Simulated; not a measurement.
## Relaxing twisted 2H-MoTe2/1T-TiSe2 bilayer, 87.80° (78 atoms)

The cell holds 78 atoms: 13 Mo, 26 Te, 13 Ti and 26 Se. Its edges and angles: a = 12.728 Å, b = 12.728 Å, c = 26.040 Å, α = 90.0°, β = 90.0°, γ = 120.0°. It derives from Te2Mo and TiSe2. 2H-MoTe2 (a = 3.52 A) under 1T-TiSe2 (a = 3.54 A), bilayer, commensurate cell of 13 unit cells a layer, twist 87.80 deg, both strained to the mean lattice constant; facing atoms 3.34 A apart; 16 A of vacuum; flat layers, displaced by a Gaussian of 0.01 A; then relaxed. Regions: layer 1, 39 atoms (13 Mo and 26 Te); layer 2, 39 atoms (13 Ti and 26 Se). Vacuum lies along c.

- method: Kohn-Sham DFT, PBE+D3(BJ), PAW (set soft_2, large core), plane waves
- program: unnamed code
- settings of one run: cutoff 420 eV, 1×1×1 k-mesh, Fermi-Dirac occupations, smearing width 0.025 eV
- cost: 2 runs, 8.4 min in all on 4 threads of Arm Neoverse V2, shared host (the runs of this entry)
- notes: One k-point samples the zone, so gaps and level spacings can miss the band edges. The program’s warnings: datasets by core. The main run has no spin polarisation, so moments on Ti can’t form in it, and no Hubbard term. No spin–orbit coupling is included, so levels derived from the heavy atoms are approximate.
- energy change in the relaxation: -11.33 meV/atom
- r.m.s. displacement: 0.058 Å
- largest displacement: 0.128 Å
- free energy per atom: -3751.4597 eV/atom
- r.m.s. force component: 0.00714 eV/Å
- spacing of highest filled and lowest empty level: 0.4718 eV
- wall time of the 2 DFT runs: 8.4 min

Relaxation lowers the energy by 11.3 meV/atom and moves atoms by 0.058 Å r.m.s. By the final cutoffs no bond was broken or made. First to last step the energy falls by 0.884 eV; the largest move, 0.13 Å, is that of Ti55.

[Hosts, paths, dates, database ids (printed as entryN), source tags and the programs' standing remarks are cut or masked in the printed files.]
